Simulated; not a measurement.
# MgSe (001) on Ir(100): work function and capacitance, part 3 of 5

Aim: how a film of MgSe (001) changes the work function of Ir(100), and how thick it looks to a field.

Plane-wave DFT, PBE, built-in PAW.

So far, work function, upper face (eV): step 2 (the bare metal) 5.55; step 3 (10 atoms, units 1) 3.62.

### Step 6. Film on the metal, relaxed, 12 atoms, units 2

System of this step: 2 units of MgSe (001) on Ir(100). The cell holds 12 atoms: 8 Ir, 2 Mg and 2 Se. Its edges and angles: a = 3.861 Å, b = 3.861 Å, c = 29.426 Å, α = 90.0°, β = 90.0°, γ = 90.0°. Regions: metal, 8 atoms (8 Ir); film, 4 atoms (2 Mg and 2 Se). Vacuum lies along c.

The next thickness, treated alike, to see whether the work function has settled and what the added layers screen.

input.yaml reads:

```yaml
crystal:
  lattice:
    - [3.86080303, 0.0, 0.0]
    - [0.0, 3.86080303, 0.0]
    - [0.0, 0.0, 29.4261574672]
  atoms:
    - { symbol: Ir, position: [0.0, 0.5, 0.305850331] }
    - { symbol: Ir, position: [0.5, 0.0, 0.305850331] }
    - { symbol: Ir, position: [0.0, 0.0, 0.3708169906] }
    - { symbol: Ir, position: [0.5, 0.5, 0.3708169906] }
    - { symbol: Ir, position: [0.0, 0.5, 0.4357836502] }
    - { symbol: Ir, position: [0.5, 0.0, 0.4357836502] }
    - { symbol: Ir, position: [0.0, 0.0, 0.5007503098] }
    - { symbol: Ir, position: [0.5, 0.5, 0.5007503098] }
    - { symbol: Mg, position: [0.0, 0.0, 0.6013750687] }
    - { symbol: Se, position: [0.5, 0.5, 0.6013750687] }
    - { symbol: Mg, position: [0.5, 0.5, 0.694149669] }
    - { symbol: Se, position: [0.0, 0.0, 0.694149669] }
kpoints:
  mp_grid: { grid: [10, 10, 1] }
hamiltonian:
  xc: pbe
scf:
  occupations: { method: fermi_dirac, width: 0.1 }
  convergence: { dr2_threshold: 1.0e-09 }
efield:
  axis: 3
  dipole_correction: true
  ramp_position: 0.97
  ramp_width: 0.06
relax:
  f_tol: 0.01
  max_steps: 90
  constraints: [{ sites: [0, 1, 2, 3] }]
output:
  dos: { projected: true, e_range: [-8, 6] }
  bader: true
  write_potential: true
  write_density: true
  volumetric_format: npy
  elf: true
```

Command:

```console
$ dft run input.yaml --threads 4 --pin off --max-ram 12288MiB --backend cpu --events-out ev --progress --plain --runs-dir out
```

Numbers of over 12 decimals in the logs are rounded to 6 here.

Output:

```text
[...]
Crystal: 12 atoms, lattice volume = 438.620 Å³
Basis set: ecut = 420 eV, 8675 PW (Γ), exchange–correlation on 54×54×400 points (8 copies of the dense FFT grid, shifted against one another)
Bands: 113, of which v1, the nominal top of the filled ones, is band 94 counted from 1 (93 counted from 0)
Symmetry: 8 space group operations
[...]
k-points: 21 of 100
[...]
SCF iter   1: F=—  HF=-110268.075664 eV  |F-HF|=—  |Δ(HF+E_count)|=         —  Δρ=7.33e-3  dr2=4.15e0  ethr=1.77e-3  p=0.183 e·Å  D=7.55e-2 V/Å  ΔV_dip=-2.22 eV  dr2_dipole=1.30e0  V_vac-E_F(+/−)=3.02/5.24 eV  ⟨swp⟩=8.1  Hψ=9981  notcnv=0  defer=29
[...]
SCF iter  12: F=-110267.971064 eV  HF=-110267.971064 eV  |F-HF|=4.82e-9  |Δ(HF+E_count)|=   1.68e-8  Δρ=1.29e-7  dr2=1.14e-10  ethr=1.00e-12  p=0.159 e·Å  D=6.55e-2 V/Å  ΔV_dip=-1.93 eV  dr2_dipole=1.87e-12  V_vac-E_F(+/−)=3.60/5.53 eV  ⟨swp⟩=13.6  Hψ=14417  notcnv=0
SCF 1 converged in 12 iterations: F = -110267.971064 eV  dr2 = 1.14e-10
[...]
relax step   1: F+E_penalty+E_count = -110267.97106356 eV  Δ(F+E_penalty+E_count) = +0.000e0 eV  max|allowed force component| = 9.008e-1 eV/Å  Δτ_max = 0.0000 Å  (12 SCF iters, accepted)
[...]
SCF iter  11: F=-110268.309139 eV  HF=-110268.309139 eV  |F-HF|=2.56e-9  |Δ(HF+E_count)|=   1.20e-8  Δρ=2.58e-7  dr2=6.49e-10  ethr=1.00e-12  p=0.151 e·Å  D=6.23e-2 V/Å  ΔV_dip=-1.83 eV  dr2_dipole=6.69e-12  V_vac-E_F(+/−)=3.74/5.57 eV  ⟨swp⟩=13.4  Hψ=14853  notcnv=0
SCF 2 converged in 11 iterations: F = -110268.309139 eV  dr2 = 6.49e-10
relax step   2: F+E_penalty+E_count = -110268.30913910 eV  Δ(F+E_penalty+E_count) = -3.381e-1 eV  max|allowed force component| = 6.490e-1 eV/Å  Δτ_max = 0.1947 Å  (11 SCF iters, accepted)
[...]
SCF iter  11: F=-110268.385449 eV  HF=-110268.385449 eV  |F-HF|=1.06e-9  |Δ(HF+E_count)|=   4.71e-9  Δρ=1.58e-7  dr2=1.62e-10  ethr=1.00e-12  p=0.136 e·Å  D=5.61e-2 V/Å  ΔV_dip=-1.65 eV  dr2_dipole=2.12e-11  V_vac-E_F(+/−)=3.91/5.56 eV  ⟨swp⟩=13.0  Hψ=14599  notcnv=0
SCF 3 converged in 11 iterations: F = -110268.385449 eV  dr2 = 1.62e-10
relax step   3: F+E_penalty+E_count = -110268.38544920 eV  Δ(F+E_penalty+E_count) = -7.631e-2 eV  max|allowed force component| = 3.230e-1 eV/Å  Δτ_max = 0.1950 Å  (11 SCF iters, accepted)
[...]
relax step   4: F+E_penalty+E_count = -110268.40316664 eV  Δ(F+E_penalty+E_count) = -1.772e-2 eV  max|allowed force component| = 7.625e-2 eV/Å  Δτ_max = 0.0821 Å  (10 SCF iters, accepted)
[...]
relax step   5: F+E_penalty+E_count = -110268.40448569 eV  Δ(F+E_penalty+E_count) = -1.319e-3 eV  max|allowed force component| = 1.448e-2 eV/Å  Δτ_max = 0.0166 Å  (9 SCF iters, accepted)
SCF iter   1: F=—  HF=-110268.405862 eV  |F-HF|=—  |Δ(HF+E_count)|=         —  Δρ=8.58e-5  dr2=3.56e-4  ethr=7.97e-7  p=0.137 e·Å  D=5.63e-2 V/Å  ΔV_dip=-1.66 eV  dr2_dipole=9.52e-5  V_vac-E_F(+/−)=3.90/5.55 eV  ⟨swp⟩=3.0  Hψ=4646  notcnv=0  defer=63
[...]
SCF iter   7: F=-110268.404588 eV  HF=-110268.404588 eV  |F-HF|=2.27e-9  |Δ(HF+E_count)|=   1.69e-8  Δρ=1.76e-7  dr2=3.15e-10  ethr=1.00e-12  p=0.136 e·Å  D=5.60e-2 V/Å  ΔV_dip=-1.65 eV  dr2_dipole=2.47e-12  V_vac-E_F(+/−)=3.91/5.55 eV  ⟨swp⟩=11.8  Hψ=14923  notcnv=0
SCF 6 converged in 7 iterations: F = -110268.404588 eV  dr2 = 3.15e-10
relax step   6: F+E_penalty+E_count = -110268.40458781 eV  Δ(F+E_penalty+E_count) = -1.021e-4 eV  max|allowed force component| = 4.455e-3 eV/Å  Δτ_max = 0.0072 Å  (7 SCF iters, accepted)
[...]
SCF converged after 7 iterations
Free energy (F): -110268.404588 eV
[...]
Internal energy: -110268.040370 eV  (E = F + TS)
E sigma→0 (E₀):  -110268.222479 eV
Entropy (-TS):   -0.364217 eV (-30.351 meV/atom)
Fermi energy:    5.632321 eV
Dipole field:    D = 0.056031 V/Å  (p = 0.135817 e·Å, saw-weighted, corrected)
Work function:   Φ+ = 3.9051 eV   Φ− = 5.5539 eV
[...]
--- Forces (eV/Å), atoms counted from 1 ---
  atom   1  Ir     0.00000000     0.00000000     0.70845003
  atom   2  Ir    -0.00000000     0.00000000     0.70845003
  atom   3  Ir    -0.00000000     0.00000000    -0.71123960
  atom   4  Ir     0.00000000     0.00000000    -0.70366752
  atom   5  Ir     0.00000000     0.00000000    -0.00361143
  atom   6  Ir     0.00000000     0.00000000    -0.00361143
  atom   7  Ir    -0.00000000     0.00000000     0.00445485
  atom   8  Ir     0.00000000     0.00000000     0.00207364
  atom   9  Mg    -0.00000000     0.00000000    -0.00061724
  atom  10  Se     0.00000000     0.00000000     0.00006932
  atom  11  Mg    -0.00000000     0.00000000     0.00013817
  atom  12  Se     0.00000000     0.00000000    -0.00089577
  max |Σ_I F_I| component: 6.94e-6 eV/Å
--- Band table (eV; the first three rows and the last of 21) ---
  k-point 0: bands = [... 90 lower, 5.7680, 5.7680, 6.1057, 6.2428, 6.3766, 6.6435, 6.7285, 6.7285, ... 15 higher]
  k-point 1: bands = [... 90 lower, 5.6876, 5.7009, 6.0213, 6.0627, 6.3644, 6.5169, 6.5411, 6.7119, ... 15 higher]
  k-point 2: bands = [... 90 lower, 5.4084, 5.4112, 5.5424, 5.8504, 6.0078, 6.0877, 6.2334, 6.6095, ... 15 higher]
  k-point 20: bands = [... 90 lower, 5.3512, 5.3512, 5.3903, 5.5475, 5.8873, 6.2662, 6.3065, 6.3065, ... 15 higher]
--- Relaxed structure (6 steps of the walk, 6 accepted, 0 SCFs on fresh bases) ---
  F+E_penalty+E_count = -110268.40458781 eV   max|allowed force component| = 4.455e-3 eV/Å
  atoms:
    - { symbol: Ir, position: [0.0, 0.5, 0.305850331] }
    - { symbol: Ir, position: [0.5, 0.0, 0.305850331] }
    - { symbol: Ir, position: [0.0, 0.0, 0.3708169906] }
    - { symbol: Ir, position: [0.5, 0.5, 0.3708169906] }
    - { symbol: Ir, position: [0, 0.5, 0.437719] }
    - { symbol: Ir, position: [0.5, 0.0, 0.437719] }
    - { symbol: Ir, position: [0, 0.0, 0.499030] }
    - { symbol: Ir, position: [0.5, 0.5, 0.502874] }
    - { symbol: Mg, position: [0, 0.0, 0.592734] }
    - { symbol: Se, position: [0.5, 0.5, 0.589039] }
    - { symbol: Mg, position: [0.5, 0.5, 0.680132] }
    - { symbol: Se, position: [0, 0.0, 0.688563] }
--- Bader charges: 12 sites ---
  site symbol  charge [e]  shift [e]
     0     Ir     -0.0575     0.0000
     1     Ir     -0.0575     0.0000
     2     Ir      0.0438     0.0000
     3     Ir      0.0535     0.0000
     4     Ir      0.0389     0.0001
     5     Ir      0.0389     0.0001
     6     Ir     -0.3256     0.0000
     7     Ir     -0.0224     0.0004
     8     Mg      1.6062     0.0004
     9     Se     -1.3322     0.0001
    10     Mg      1.6207     0.0003
    11     Se     -1.6067     0.0003
  estimated error of the sums over rays = 7.2e-4 e
```

Elapsed: 3.8 min, on 4 threads of Arm Neoverse V1, shared host; peak memory 1.9 GiB; 15 min of CPU time.

The steps of the relaxation:

```
step  energy less that of the first step (eV)  largest force component (eV/Å)
   1                                   0.0000                          0.9008
   2                                  -0.3381                          0.6490
   3                                  -0.4144                          0.3230
   4                                  -0.4321                          0.0763
   5                                  -0.4334                          0.0145
   6                                  -0.4335                          0.0045
```

The run keeps the 8 symmetry operations that it works with, so distortions that break them were not tested.

The atoms that moved most (Å):

```
atom     dx     dy      dz  length
Mg11  0.000  0.000  -0.412   0.412
Se10  0.000  0.000  -0.363   0.363
 Mg9  0.000  0.000  -0.254   0.254
Se12  0.000  0.000  -0.164   0.164
 Ir8  0.000  0.000   0.062   0.062
 Ir5  0.000  0.000   0.057   0.057
 Ir6  0.000  0.000   0.057   0.057
 Ir7  0.000  0.000  -0.051   0.051
```

Numbers from this step:

```
energy at zero smearing        : -110268.2225 eV
work function, upper face      : 3.905 eV
work function, lower face      : 5.554 eV
dipole along the normal        : 0.1358 e·Å
step between the vacuum levels : -1.649 eV
```

The density of states has structure finer than the step of the table below, so its rows give means over 0.5 eV, whole bins alone (the curve runs from -8 to 2 eV). Peaks (eV: height): -5.37: 18.9, -4.32: 17.6, -3.37: 25.6, -2.95: 17.2, -2.74: 21.1, -2.04: 21.8, 0.67: 16.6.

Table of density of states by energy, zero at the Fermi level; means over each step:

```
energy (eV)  density of states (states/eV a cell)
       -7.5                                  2.84
       -7.0                                  5.20
       -6.5                                  8.54
       -6.0                                  10.2
       -5.5                                  9.53
       -5.0                                  11.9
       -4.5                                  10.6
       -4.0                                  10.4
       -3.5                                  15.4
       -3.0                                  14.4
       -2.5                                  12.6
       -2.0                                  13.3
       -1.5                                  12.1
       -1.0                                  11.1
       -0.5                                  10.2
        0.0                                  11.6
        0.5                                  9.66
        1.0                                  10.3
        1.5                                  4.89
```

Projected DOS per atom over height of the atomic layer and energy from the Fermi level. Layers: Ir2 Ir2 Ir2 Ir2 MgSe MgSe from below.

Values in states/eV, 22 rows by 6 columns, each cell a mean:
```
0.22 0.18 0.18 0.23 0.06 0.15
0.70 0.72 0.68 0.74 0.11 0.19
1.30 1.55 1.47 1.12 0.10 0.13
1.17 1.02 1.19 1.06 0.10 0.09
1.91 1.18 1.01 1.37 0.13 0.02
1.68 1.12 0.80 1.24 0.17 0.03
1.62 0.90 1.02 1.35 0.26 0.06
1.51 1.04 0.88 1.74 0.37 0.19
1.96 1.09 0.94 1.41 0.31 0.70
1.81 0.84 0.73 1.21 0.42 1.23
1.30 0.73 0.96 1.80 0.58 1.14
1.66 1.86 2.00 1.58 0.62 0.52
0.94 1.11 1.34 1.04 0.51 0.66
1.03 1.27 1.19 1.16 0.53 0.64
0.98 1.13 0.96 0.94 0.43 0.19
0.94 1.14 0.99 1.23 1.15 0.68
0.78 1.19 0.96 0.99 0.41 0.24
0.91 1.49 1.35 0.95 0.32 0.07
0.49 1.26 1.69 0.88 0.08 0.01
0.25 0.93 1.20 0.49 0.03 0.00
0.23 0.70 0.80 0.33 0.02 0.00
0.11 0.28 0.29 0.15 0.01 0.00
```
Columns: height of the atomic layer (Å) from 9 to 20.1 (not evenly spaced); rows upwards: energy from the Fermi level (eV) from -7.95 to 1.95.

Valence density in the ca plane at fractional y = 0.000, with atoms of Ir and Mg and Se within 0.2 Å of it. It is the smooth field of the valence electrons, not physical close to the nuclei.

Values in e/Å³, 6 rows by 16 columns, each cell a mean:
```
 1  6  2  0  1  6  1  1  6  0  4  6  0  0  0  0
 1  1  1  2  1  1  0  0  0  0  0  0  0  0  0  0
 3  0  1  7  2  0  0  0  0  0  0  0  0  0  0  0
 2  0  1  6  2  0  0  0  0  0  0  0  0  0  0  0
 1  2  1  1  1  2  0  0  0  0  1  1  0  0  0  0
 1  7  3  0  2  8  1  2 11  0  7 11  0  0  0  0
```
Columns run along c (16.0 Å, from fractional 0.32 to 0.86 of the cell), rows up along a (3.9 Å). Atoms in or near the plane, at fractional coordinates: Ir at (0.37, 0.00), Ir at (0.44, 0.50), Ir at (0.50, 0.00), Mg at (0.59, 0.00), Se at (0.69, 0.00).

Electrostatic potential energy in the ca plane at fractional y = 0.000, with atoms of Ir and Mg and Se within 0.2 Å of it. With pseudopotentials it is smooth inside the atoms' cores, unlike the true potential.

Ten even steps from '0' (-66 eV) to '9' (10 eV), each cell a mean:
```
99999840015899985100489861048997788789999999
99999864347999987534799986678998766799999999
98667888888876688888999998899999988999999999
84113799999631158999999999999999999999999999
72001699998500037999999999999999999999999999
73002699998510037999999999999999999999999999
86335899999753468999999999999999999999999999
99888886678988888766899988889999877899999999
99999851126899986312589873368998677789999999
99999830004899985000379850037997788779999999
```
Columns run along c (16.0 Å, from fractional 0.27 to 0.82 of the cell; values clipped at the 3rd and 97th percentile), rows up along a (3.9 Å). Atoms in or near the plane, at fractional coordinates: Ir at (0.31, 0.50), Ir at (0.37, 0.00), Ir at (0.44, 0.50), Ir at (0.50, 0.00), Mg at (0.59, 0.00), Se at (0.69, 0.00).

ELF in the ca plane at fractional y = 0.000, with atoms of Ir and Mg and Se within 0.2 Å of it. It is the smooth field of the valence electrons, not physical close to the nuclei.

Values, 6 rows by 16 columns, each cell a mean:
```
0.30 0.60 0.42 0.22 0.37 0.61 0.47 0.22 0.29 0.43 0.68 0.65 0.69 0.21 0.02 0.00
0.35 0.32 0.31 0.42 0.35 0.32 0.23 0.10 0.07 0.23 0.66 0.72 0.46 0.09 0.01 0.00
0.49 0.19 0.32 0.58 0.45 0.21 0.12 0.06 0.11 0.06 0.20 0.23 0.09 0.01 0.00 0.00
0.46 0.21 0.30 0.60 0.41 0.23 0.14 0.07 0.10 0.09 0.33 0.39 0.17 0.02 0.00 0.00
0.32 0.42 0.33 0.32 0.34 0.42 0.29 0.12 0.10 0.30 0.73 0.77 0.57 0.13 0.01 0.00
0.31 0.58 0.46 0.19 0.39 0.58 0.53 0.26 0.31 0.45 0.62 0.56 0.71 0.23 0.02 0.00
```
Columns run along c (16.0 Å, from fractional 0.32 to 0.86 of the cell), rows up along a (3.9 Å). Atoms in or near the plane, at fractional coordinates: Ir at (0.37, 0.00), Ir at (0.44, 0.50), Ir at (0.50, 0.00), Mg at (0.59, 0.00), Se at (0.69, 0.00).

The relaxation took 6 steps and lowered the energy by 0.43 eV; the largest force on the free atoms ends at 0.0045 eV/Å.

The work function is now 3.91 eV, -1.65 eV from the bare metal.

### Step 7. Single point, 12 atoms, units 2, field 0.1 V/Å

input.yaml reads:

```yaml
crystal:
  lattice:
    - [3.86080303, 0.0, 0.0]
    - [0.0, 3.86080303, 0.0]
    - [0.0, 0.0, 29.4261574672]
  atoms:
    - { symbol: Ir, position: [0.0, 0.5, 0.305850331] }
    - { symbol: Ir, position: [0.5, 0.0, 0.305850331] }
    - { symbol: Ir, position: [0.0, 0.0, 0.3708169906] }
    - { symbol: Ir, position: [0.5, 0.5, 0.3708169906] }
    - { symbol: Ir, position: [0.0, 0.5, 0.4377185349] }
    - { symbol: Ir, position: [0.5, 0.0, 0.4377185349] }
    - { symbol: Ir, position: [0.0, 0.0, 0.4990304945] }
    - { symbol: Ir, position: [0.5, 0.5, 0.5028740768] }
    - { symbol: Mg, position: [0.0, 0.0, 0.5927335015] }
    - { symbol: Se, position: [0.5, 0.5, 0.5890389277] }
    - { symbol: Mg, position: [0.5, 0.5, 0.6801323753] }
    - { symbol: Se, position: [0.0, 0.0, 0.6885634341] }
kpoints:
  mp_grid: { grid: [10, 10, 1] }
hamiltonian:
  xc: pbe
scf:
  occupations: { method: fermi_dirac, width: 0.1 }
  convergence: { dr2_threshold: 1.0e-10 }
efield:
  axis: 3
  dipole_correction: true
  ramp_position: 0.957
  ramp_width: 0.0732
  amplitude: 0.1
output:
  write_potential: true
  write_density: true
  volumetric_format: npy
```

Output:

```text
[...]
Crystal: 12 atoms, lattice volume = 438.620 Å³
Basis set: ecut = 420 eV, 8675 PW (Γ)
Bands: 113, of which v1, the nominal top of the filled ones, is band 94 counted from 1 (93 counted from 0)
Symmetry: 8 space group operations
[...]
k-points: 21 of 100
[...]
k-point 0: bands = [... 90 lower, 5.7387, 5.7387, 6.0748, 6.2318, 6.3463, 6.6134, 6.6985, 6.6985, ... 15 higher]
  k-point 1: bands = [... 90 lower, 5.6585, 5.6701, 5.9916, 6.0315, 6.3313, 6.4869, 6.5124, 6.6819, ... 15 higher]
  k-point 2: bands = [... 90 lower, 5.3795, 5.3815, 5.5128, 5.8199, 5.9786, 6.0575, 6.2034, 6.5795, ... 15 higher]
  k-point 20: bands = [... 90 lower, 5.3212, 5.3212, 5.3601, 5.5172, 5.8610, 6.2765, 6.2765, 6.2769, ... 15 higher]
[key lines of the parts left out:]
SCF converged after 14 iterations
Free energy (F): -110268.423820 eV
Fermi energy:    5.602121 eV
Dipole field:    D = 0.102951 V/Å  (p = 0.249551 e·Å, saw-weighted, corrected)
```

Run time: 55 s. Hardware: 4 threads; peak memory 1.9 GiB; 3.6 min of CPU time.

The dipole is 0.250 e·Å.

### Step 8. Single point, 12 atoms, units 2, field -0.1 V/Å

Changes to input.yaml since step 7:

```diff
@@ -30,3 +30,3 @@
   ramp_width: 0.0732
-  amplitude: 0.1
+  amplitude: -0.1
 output:
```

Output:

```text
[...]
Crystal: 12 atoms, lattice volume = 438.620 Å³
Basis set: ecut = 420 eV, 8675 PW (Γ)
Bands: 113, of which v1, the nominal top of the filled ones, is band 94 counted from 1 (93 counted from 0)
Symmetry: 8 space group operations
[...]
k-points: 21 of 100
[...]
k-point 0: bands = [... 90 lower, 5.7751, 5.7751, 6.1145, 6.2295, 6.3847, 6.6515, 6.7365, 6.7365, ... 15 higher]
  k-point 1: bands = [... 90 lower, 5.6947, 5.7096, 6.0289, 6.0717, 6.3753, 6.5248, 6.5471, 6.7199, ... 15 higher]
  k-point 2: bands = [... 90 lower, 5.4153, 5.4188, 5.5500, 5.8587, 6.0149, 6.0958, 6.2412, 6.6175, ... 15 higher]
  k-point 20: bands = [... 90 lower, 5.3590, 5.3590, 5.3983, 5.5555, 5.8916, 6.2336, 6.3144, 6.3144, ... 15 higher]
[key lines of the parts left out:]
SCF converged after 14 iterations
Free energy (F): -110268.396661 eV
Fermi energy:    5.640398 eV
Dipole field:    D = 0.009070 V/Å  (p = 0.021986 e·Å, saw-weighted, corrected)
```

Elapsed: 56 s, on 4 threads; peak memory 1.9 GiB; 3.6 min of CPU time.

The dipole is 0.0220 e·Å.

[end of part 3 of 5]

[Logs are printed without paths, hosts, clocks, repeated set-up lines and the standing remarks that a program may print on its own settings, such as how far it seeks lower states.]

[Hosts, paths, dates, database ids (printed as entryN), source tags and the programs' standing remarks are cut or masked in the printed files.]

[Maps of the electrostatic potential energy from the program leave out the sawtooth potential of an applied field or a dipole correction, so their vacuum need not be flat; planar profiles and work functions include it.]
